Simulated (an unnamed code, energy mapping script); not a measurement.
# MnS: exchange couplings from total energies

How strongly do the moments of MnS couple under PBE+U (4 eV)? The plan is to run several orders and fit a Heisenberg model.

Main program and level: unnamed code; PBE with U = 4 eV on Mn d, ortho-atomic projectors; plane waves, U on orthogonalised atomic orbitals unless named otherwise, collinear spin, no spin–orbit coupling.

The database entry behind the starting cell differs from later determinations by our own check (an axis about 0.2 % short against later determinations), so it need not match the best structure at ambient conditions.

**1. The structure**

The structure is cubic, space group Fm-3m (No. 225). The conventional cell has a = 5.209 Å, b = 5.209 Å, c = 5.209 Å, α = 90.00°, β = 90.00°, γ = 90.00°. Nearest to Mn lie 6 S at 2.60 Å. Nearest to S lie 6 Mn at 2.60 Å. Farther neighbours and most contacts between anions are not listed.

A Hubbard U penalises fractional filling of the shell. It raises the cost of virtual hops to the neighbours, so couplings that rest on such hops usually weaken.

**2. A first run with parallel moments**

One run in the crystal's own cell, under PBE with U = 3.8 eV on Mn d, ortho-atomic projectors, shows which elements keep a moment. Transition or f elements with 0.3 μB or more enter the spin model; moments induced on other atoms do not.

input.yaml

```yaml
crystal:
  lattice:
    - [0.0, 2.6045, 2.6045]
    - [2.6045, 0.0, 2.6045]
    - [2.6045, 2.6045, 0.0]
  atoms:
    - { symbol: Mn, position: [0.0, 0.0, 0.0], spin: 4.5 }
    - { symbol: S, position: [0.5, 0.5, 0.5] }
magnetization:
  spin_polarized: true
kpoints:
  mp_grid: { grid: [9, 9, 9] }
hamiltonian:
  xc: pbe
  hubbard:
    sites: [{ species: Mn, l: d, u_eff: 3.8 }]
    projectors: ortho-atomic
scf:
  occupations: { method: fermi_dirac, width: 0.05 }
output:
  eigenvalues: true
```

Command:

```bash
$ dft run input.yaml --threads 4 --pin off --max-ram 8192MiB --backend cpu --events-out ev --progress --plain --runs-dir out
```

Numbers of over 12 decimals in the logs are rounded to 6 here.

The log of the run:

```text
Engine: dft, aarch64-unknown-linux-gnu
Pseudopotentials: kind: paw
Pseudopotential: Mn, paw, valence charge 15, recommended cutoff 420 eV (normal), Mn.paw
Pseudopotential: S, paw, valence charge 6, recommended cutoff 420 eV (normal), S.paw
Functional definition: PBE
  parameter kappa = 0.804
  parameter beta = 0.066725
  exchange = pbe_x(kappa = kappa, mu = beta*pi^2/3)
  correlation = pbe_c(beta = beta)
Crystal: 2 atoms, lattice volume = 35.335 Å³
Basis set: ecut = 420 eV, 701 PW (Γ)
Bands: 17, of which v1, the nominal top of the filled ones, is band 11 counted from 1 (10 counted from 0)
Symmetry: 48 space group operations
Space group: Fm-3m (ITA 225), of the structure as read, at distance tolerance 3.3e-5 Å
Magnetic group: BNS 225.116 (UNI 1618), of the structure as read, at distance tolerance 3.3e-5 Å
k-points: 35 of 729
Non-local potential: Mn, projectors of the file, l = 0: 3, l = 1: 2, l = 2: 3, l = 3: 1
Non-local potential: S, projectors of the file, l = 0: 2, l = 1: 2, l = 2: 2
PAW form: soft (Blöchl's): semilocal exchange-correlation on the pseudo side does not see the compensation charge
PAW one-centre angular grid: Mn, 590 points (default); XC on 64 Gauss nodes
PAW one-centre angular grid: S, 110 points (default); XC on 64 Gauss nodes
Initial density: superposition of atomic densities (chi_scale 0.1, normalization cell, long waves kept (reshape's long-wave potential 0.00 eV rms))
Starting moments: Σ|m| = 4.5 μB on 1 of 2 sites
Initial wavefunctions: pseudopotential atomic-orbital guess
Functional: x = pbe(κ = 0.804, μ = 0.219515), c = pbe(β = 0.066725)
SCF iter   1: F=—  HF=-4801.045963 eV  |F-HF|=—  |Δ(HF+E_count)|=         —  Δρ=6.27e-2 (↑6.27e-2 ↓2.74e-2)  dr2=1.77e0  dr2_m=2.27e-1  M=4.980 μB ∫|m|=4.980 μB  β_m=1.00  ethr=3.10e-3  ⟨swp⟩=4.3  Hψ=5539  notcnv=0
preconditioner: auto → none  [insulator: Δε(μ)=0.154 eV  Ē_g=10.614 eV  σ=0.050 eV  W_gap=0.64  n_scr=14 (ndim 8)  ℏωp=22.5 eV  f_vac=0.000  D(μ)=0.25/eV (n_scr^D=0)  ε∞_Penn≈5.5]
SCF iter   2: F=—  HF=-4800.845506 eV  |F-HF|=—  |Δ(HF+E_count)|=   2.00e-1  Δρ=1.09e-2 (↑1.04e-2 ↓1.09e-2)  dr2=1.13e-1  dr2_m=8.76e-3  M=5.000 μB ∫|m|=5.000 μB  β_m=1.00  ethr=3.10e-3  ⟨swp⟩=3.0  Hψ=2945  notcnv=0  defer=65
SCF iter   3: F=—  HF=-4800.966772 eV  |F-HF|=—  |Δ(HF+E_count)|=   1.21e-1  Δρ=5.92e-3 (↑5.92e-3 ↓5.67e-3)  dr2=3.23e-2  dr2_m=5.03e-4  M=5.000 μB ∫|m|=5.000 μB  β_m=1.00  ethr=5.38e-4  ⟨swp⟩=2.1  Hψ=1919  notcnv=0  defer=65
SCF iter   4: F=—  HF=-4801.032922 eV  |F-HF|=—  |Δ(HF+E_count)|=   6.61e-2  Δρ=2.46e-3 (↑2.46e-3 ↓2.14e-3)  dr2=3.71e-3  dr2_m=9.65e-5  M=5.000 μB ∫|m|=5.000 μB  β_m=0.30  ethr=1.54e-4  ⟨swp⟩=2.3  Hψ=1986  notcnv=0  defer=65
Mixer restart at iter 4: flushing history
[...]
SCF iter   7: F=—  HF=-4801.091475 eV  |F-HF|=—  |Δ(HF+E_count)|=   1.65e-4  Δρ=2.31e-4 (↑2.31e-4 ↓1.14e-4)  dr2=2.09e-5  dr2_m=4.95e-6  M=5.000 μB ∫|m|=5.000 μB  β_m=0.48  ethr=2.61e-6  ⟨swp⟩=2.4  Hψ=1787  notcnv=0  defer=65
SCF iter   8: F=—  HF=-4801.091473 eV  |F-HF|=—  |Δ(HF+E_count)|=   2.12e-6  Δρ=7.64e-5 (↑7.64e-5 ↓5.45e-5)  dr2=6.83e-7  dr2_m=1.17e-6  M=5.000 μB ∫|m|=5.000 μB  β_m=0.70  ethr=9.96e-8  ⟨swp⟩=2.1  Hψ=1698  notcnv=0  defer=65
iter 9 met the thresholds in force, and the SCF goes on: an eigenvalue changes by 1.49 meV, over its tolerance of 0.50 meV (output.eigenvalues, Limitations)
SCF iter   9: F=-4801.091475 eV  HF=-4801.091475 eV  |F-HF|=5.17e-9  |Δ(HF+E_count)|=   1.95e-6  Δρ=2.41e-5 (↑2.41e-5 ↓9.54e-6)  dr2=9.42e-8  dr2_m=7.09e-8  M=5.000 μB ∫|m|=5.000 μB  β_m=0.69  ethr=4.76e-10  ⟨swp⟩=5.9  Hψ=5003  notcnv=0
SCF iter  10: F=-4801.091475 eV  HF=-4801.091475 eV  |F-HF|=5.18e-9  |Δ(HF+E_count)|=   7.08e-8  Δρ=3.21e-6 (↑3.03e-6 ↓3.21e-6)  dr2=1.36e-10  dr2_m=3.08e-9  M=5.000 μB ∫|m|=5.000 μB  ethr=4.48e-10  ⟨swp⟩=1.5  Hψ=3554  notcnv=0
SCF 1 converged in 10 iterations: F = -4801.091475 eV  dr2 = 1.36e-10
[...]
SCF converged after 10 iterations
an eigenvalue changed by more than its tolerance at an iteration that met the thresholds in force, so the SCF went on 1 time: the last check found none over its tolerance
Magnetization: 5.0000 μB (13.0000 up, 8.0000 down)
Absolute magnetization: 5.0000 μB (∫|ρ↑−ρ↓|, with the PAW one-centre terms)
Spin contamination: 0.0111 ħ² per cell (⟨S²⟩ above its minimum at these occupations)
Per-site moments (μB) at R_I (Å): [(4.496904, 1.074356), (0.118089, 1.074356)]
Free energy (F): -4801.091475 eV
Harris-Foulkes:  -4801.091475 eV  (|F-HF|=5.18e-9)
Internal energy: -4801.091471 eV  (E = F + TS)
E sigma→0 (E₀):  -4801.091473 eV
Entropy (-TS):   -0.000004 eV (-0.002 meV/atom)
Fermi energy:    10.662089 eV
--- Per-component energies (eV) ---
  E_band       = -309.356107
  E_kinetic    = 405.348760
  E_local      = -2451.785181  (includes V_loc(G=0)·N_el)
  E_nonlocal   = 281.862672
  E_hartree    = 1003.848034
  E_xc         = -208.279892
  E_vxc        = -229.544372  (∫ρ·V_xc dr)
  E_hubbard    = 0.561858  (on-site DFT+U / exact-exchange correction)
  E_vhub       = -8.903986  (the Hubbard potential's part of the band-sum identity)
  E_paw        = -1907.533538  (= ΣΔE_a)
  E_vpaw       = -314.029988  (= ΣTr[D̂ρ^β])
  E_aug_tail   = -0.000008  (compensation charges beyond the density's cutoff)
  E_ewald      = -1925.114175
  E_smearing   = -0.000004  (= −TS)
  E_closure    = 0.000000  (closes the sum)
  Σ components = -4801.091475   (vs F -4801.091475, Δ=0.00e0)
--- Band table (eV; the first three rows and the last of 70) ---
  k-point 0 ↑: bands = [... 7 lower, 4.6848, 4.8006, 4.8006, 8.6916, 8.6916, 8.6916, 12.0632, 18.8195, ... 2 higher]
  k-point 1 ↑: bands = [... 7 lower, 4.6391, 4.7657, 4.7657, 7.9247, 8.8798, 8.8798, 12.8636, 17.8840, ... 2 higher]
  k-point 2 ↑: bands = [... 7 lower, 4.3578, 4.8876, 4.8876, 6.8059, 9.3297, 9.3297, 13.8333, 17.1966, ... 2 higher]
  k-point 34 ↓: bands = [... 7 lower, 6.6664, 12.5800, 12.7045, 13.0285, 13.2462, 13.5394, 16.1213, 17.6734, ... 2 higher]
Occupation matrices written to <dir>
```

The job ended after 1.1 s (4 threads of Arm Neoverse V1, shared host; peak memory 0.31 GiB; 3.7 s of CPU time).

The column dr2 measures how far the density is from self-consistency, as an energy; F and HF (Harris–Foulkes) agree once it is small.

Spin moment in the sphere by atom:

| atom | spin moment in the sphere (μB) |
| --- | --- |
| Mn1 | 4.50 |
| S2 | 0.12 |

The run ends ferromagnetic; Mn carries the moments.

**3. A run to fix the orbital filling**

A corrected shell can settle in several orbital fillings. One parallel run, with an occupation width a fifth wider than the orders use, therefore is to supply the occupation matrices. All orders start from them.

input.yaml, the sections that differ from step 2:

```yaml
kpoints:
  mp_grid: { grid: [7, 7, 7] }
hamiltonian:
  xc: pbe
  hubbard:
    sites: [{ species: Mn, l: d, u_eff: 4.0 }]
    projectors: ortho-atomic
scf:
  occupations: { method: fermi_dirac, width: 0.06 }
# crystal, magnetization, output: as in step 2
```

The log of the run:

```text
[...]
Crystal: 2 atoms, lattice volume = 35.335 Å³
Basis set: ecut = 420 eV, 701 PW (Γ)
Bands: 17, of which v1, the nominal top of the filled ones, is band 11 counted from 1 (10 counted from 0)
Symmetry: 48 space group operations
[...]
k-points: 20 of 343
[...]
Starting moments: Σ|m| = 4.5 μB on 1 of 2 sites
[...]
SCF iter   1: F=—  HF=-4801.001169 eV  |F-HF|=—  |Δ(HF+E_count)|=         —  Δρ=6.27e-2 (↑6.27e-2 ↓2.67e-2)  dr2=1.71e0  dr2_m=2.35e-1  M=4.979 μB ∫|m|=4.979 μB  β_m=1.00  ethr=3.10e-3  ⟨swp⟩=4.3  Hψ=3157  notcnv=0
[...]
SCF iter  10: F=-4801.060979 eV  HF=-4801.060979 eV  |F-HF|=5.15e-9  |Δ(HF+E_count)|=   1.31e-7  Δρ=3.19e-6 (↑3.08e-6 ↓3.19e-6)  dr2=2.01e-10  dr2_m=3.11e-9  M=5.000 μB ∫|m|=5.000 μB  ethr=4.76e-10  ⟨swp⟩=3.1  Hψ=2105  notcnv=0
SCF 1 converged in 10 iterations: F = -4801.060979 eV  dr2 = 2.01e-10
[...]
SCF converged after 10 iterations
Magnetization: 5.0000 μB (13.0000 up, 8.0000 down)
Absolute magnetization: 5.0000 μB (∫|ρ↑−ρ↓|, with the PAW one-centre terms)
[...]
Per-site moments (μB) at R_I (Å): [(4.502429, 1.074356), (0.113941, 1.074356)]
Free energy (F): -4801.060979 eV
[...]
Internal energy: -4801.060967 eV  (E = F + TS)
E sigma→0 (E₀):  -4801.060973 eV
Entropy (-TS):   -0.000012 eV (-0.006 meV/atom)
Fermi energy:    10.695746 eV
[...]
--- Band table (eV; the first three rows and the last of 40) ---
  k-point 0 ↑: bands = [... 7 lower, 4.5714, 4.6865, 4.6865, 8.7014, 8.7014, 8.7014, 12.0662, 18.8207, ... 2 higher]
  k-point 1 ↑: bands = [... 7 lower, 4.4635, 4.6771, 4.6771, 7.5802, 8.9932, 8.9932, 13.2172, 17.5712, ... 2 higher]
  k-point 2 ↑: bands = [... 7 lower, 4.0905, 4.8643, 4.8643, 6.3645, 9.6135, 9.6135, 13.8421, 16.9799, ... 2 higher]
  k-point 19 ↓: bands = [... 7 lower, 6.8954, 12.5307, 12.9116, 13.2190, 13.2640, 13.6180, 15.8743, 17.6809, ... 2 higher]
Occupation matrices written to <dir>
```

Wall time 0.73 s (4 threads); peak memory 0.29 GiB; 2.2 s of CPU time.

This step gave:

```
final state                       : ferromagnetic
electrons in the corrected shells : 5.272 e
largest moment                    : 4.502 μB
```

**4. Order 1: parallel, cell A of 4 atoms**

Each cell gets its own parallel run on the same mesh, so that most of the mesh error cancels in the differences.

input.yaml

```yaml
crystal:
  lattice:
    - [0.0, -2.6045, -2.6045]
    - [-2.6045, 0.0, -2.6045]
    - [2.6045, 2.6045, -5.209]
  atoms:
    - { symbol: Mn, position: [0.5, 0.5, 0.5], spin: 4.5 }
    - { symbol: Mn, position: [0.0, 0.0, 0.0], spin: 4.5 }
    - { symbol: S, position: [0.75, 0.75, 0.75] }
    - { symbol: S, position: [0.25, 0.25, 0.25] }
magnetization:
  spin_polarized: true
kpoints:
  mp_grid: { grid: [7, 7, 7] }
hamiltonian:
  xc: pbe
  hubbard:
    sites:
      - { species: Mn, l: d, u_eff: 4.0 }
      - { site: 0, l: d, u_eff: 4.0, starting_ns: [{ spin: up, occupation_matrix: mn1_major }, { spin: down, occupation_matrix: mn1_minor }] }
      - { site: 1, l: d, u_eff: 4.0, starting_ns: [{ spin: up, occupation_matrix: mn1_major }, { spin: down, occupation_matrix: mn1_minor }] }
    projectors: ortho-atomic
    occupation_matrices:
      mn1_major:
        matrix:
          - [0.992, 0.0, 0.0, 0.0, 0.0]
          - [0.0, 0.998, 0.0, 0.0, 0.0]
          - [0.0, 0.0, 0.998, 0.0, 0.0]
          - [0.0, 0.0, 0.0, 0.992, 0.0]
          - [0.0, 0.0, 0.0, 0.0, 0.998]
      mn1_minor:
        matrix:
          - [0.11, 0.0, 0.0, 0.0, 0.0]
          - [0.0, 0.025, 0.0, 0.0, 0.0]
          - [0.0, 0.0, 0.025, 0.0, 0.0]
          - [0.0, 0.0, 0.0, 0.11, 0.0]
          - [0.0, 0.0, 0.0, 0.0, 0.025]
scf:
  occupations: { method: fermi_dirac, width: 0.05 }
output:
  eigenvalues: true
  write_density: true
  write_potential: true
  elf: true
  volumetric_format: npy
```

The log of the run:

```text
[...]
Crystal: 4 atoms, lattice volume = 70.670 Å³
Basis set: ecut = 420 eV, 1401 PW (Γ)
Bands: 31, of which v1, the nominal top of the filled ones, is band 21 counted from 1 (20 counted from 0)
Symmetry: 24 space group operations
[...]
k-points: 44 of 343
[...]
Starting moments: Σ|m| = 9 μB on 2 of 4 sites
[...]
SCF iter   1: F=—  HF=-9602.125171 eV  |F-HF|=—  |Δ(HF+E_count)|=         —  Δρ=6.29e-2 (↑6.29e-2 ↓2.78e-2)  dr2=3.59e0  dr2_m=4.56e-1  M=9.990 μB ∫|m|=9.990 μB  β_m=1.00  ethr=3.10e-3  ⟨swp⟩=4.9  Hψ=10064  notcnv=0
[...]
spin=Collinear: Resta preconditioning applied to the charge; magnetization (m = ρ↑ − ρ↓) channel mixes plain (no charge-response kernel on spin).
SCF iter   2: F=—  HF=-9601.799332 eV  |F-HF|=—  |Δ(HF+E_count)|=   3.26e-1  Δρ=2.22e-2 (↑2.22e-2 ↓1.28e-2)  dr2=6.55e-1  dr2_m=3.22e-2  M=10.000 μB ∫|m|=10.000 μB  β_m=1.00  ethr=3.10e-3  ⟨swp⟩=2.7  Hψ=5837  notcnv=0  defer=199
[...]
SCF iter  12: F=-9602.123313 eV  HF=-9602.123313 eV  |F-HF|=8.67e-9  |Δ(HF+E_count)|=   1.93e-7  Δρ=2.60e-6 (↑2.34e-6 ↓2.60e-6)  dr2=1.25e-8  dr2_m=4.88e-10  M=10.000 μB ∫|m|=10.000 μB  ethr=2.38e-10  ⟨swp⟩=3.5  Hψ=7702  notcnv=0
SCF 1 converged in 12 iterations: F = -9602.123313 eV  dr2 = 1.25e-8
[...]
SCF converged after 12 iterations
Magnetization: 10.0000 μB (26.0000 up, 16.0000 down)
Absolute magnetization: 10.0000 μB (∫|ρ↑−ρ↓|, with the PAW one-centre terms)
[...]
Per-site moments (μB) at R_I (Å): [(4.502493, 1.074356), (4.502493, 1.074356), (0.113614, 1.074356), (0.113614, 1.074356)]
Free energy (F): -9602.123313 eV
[...]
Internal energy: -9602.123310 eV  (E = F + TS)
E sigma→0 (E₀):  -9602.123311 eV
Entropy (-TS):   -0.000003 eV (-0.001 meV/atom)
Fermi energy:    10.694056 eV
[...]
--- Specified on-site occupations, and those of the state reported ---
  electrons in the specified blocks: 10.5460 specified, 10.5447 found
  site 1 (l=d) ↓: largest change of an orbital's occupation 0.0004; electrons 0.2950 specified, 0.2943 found; spectral distance 0.0005
[...]
site 1 (l=d) ↑: largest change of an orbital's occupation 0.0002; electrons 4.9780 specified, 4.9780 found; spectral distance 0.0003
[...]
--- Band table (eV; the first three rows and the last of 88) ---
  k-point 0 ↑: bands = [... 17 lower, 4.6864, 5.0511, 5.0511, 5.9946, 8.7009, 8.7009, 8.7010, 10.2031, ... 6 higher]
  k-point 1 ↑: bands = [... 17 lower, 4.6519, 5.0267, 5.0267, 6.0185, 8.3323, 8.7794, 8.7794, 10.1238, ... 6 higher]
  k-point 2 ↑: bands = [... 17 lower, 4.6769, 4.9591, 4.9591, 6.1156, 7.5798, 8.9927, 8.9927, 9.9097, ... 6 higher]
  k-point 43 ↓: bands = [... 17 lower, 12.4823, 13.1230, 13.2060, 13.2821, 13.3700, 13.5203, 13.5512, 13.6192, ... 6 higher]
Occupation matrices written to <dir>
```

It took 4.2 s on 4 threads; peak memory 0.47 GiB; 16 s of CPU time.

Spin moment in the sphere by atom:

| atom | spin moment in the sphere (μB) |
| --- | --- |
| Mn1 | 4.50 |
| Mn2 | 4.50 |
| S3 | 0.11 |
| S4 | 0.11 |

The run ends ferromagnetic.

Spin density in the ac plane at fractional y = 0.000, with atoms of Mn within 0.2 Å of it.

Ten even steps from '_' (0.0 e/Å³) to '@' (8.4 e/Å³), each cell a mean:
```
##++::__________________..==
::::..____________________..
____________________________
____________________________
____________________________
____________________________
____________________________
____________________________
____________________________
____________________________
____________________________
____________________________
____________________________
____________________________
____________________________
____________________________
____________________________
____________________________
____________________________
____________________________
____________________________
....____________________..::
++--..__________________::++
@@**..__________________--##
```
Columns run along a (3.7 Å), rows up along c (6.4 Å). Atoms in or near the plane, at fractional coordinates: Mn at (0.00, 0.00).

ELF in the ac plane at fractional y = 0.000, with atoms of Mn within 0.2 Å of it. It is the smooth field of the valence electrons, not physical close to the nuclei.

Ten even steps from '0' (0.05) to '9' (0.89), each cell a mean:
```
98631011110258
77521134431135
34311356764112
11012578888521
00013689999752
10013789999874
20003689999986
20001578999986
20000367899875
10000124677764
00000012345432
00111100112211
12344321000000
24577653100000
35788886410000
36899998631000
36899999752000
25899999863000
13689999863100
01368998742000
21136787631123
64212444311356
87411111101478
98620000001479
```
Columns run along a (3.7 Å), rows up along c (6.4 Å). Atoms in or near the plane, at fractional coordinates: Mn at (0.00, 0.00).

[end of part 1 of 2]

[Logs and program files are shortened in this print: banners, set-up blocks, solver, clock and traceback lines can be left out without a mark of their own.]

[Logs are printed without paths, hosts, clocks, repeated set-up lines and the standing remarks that a program may print on its own settings, such as how far it seeks lower states.]

[Hosts, paths, dates, database ids (printed as entryN), source tags and the programs' standing remarks are cut or masked in the printed files.]

[Where a cell is said to come from a database of computed structures, the database is the Materials Project.]
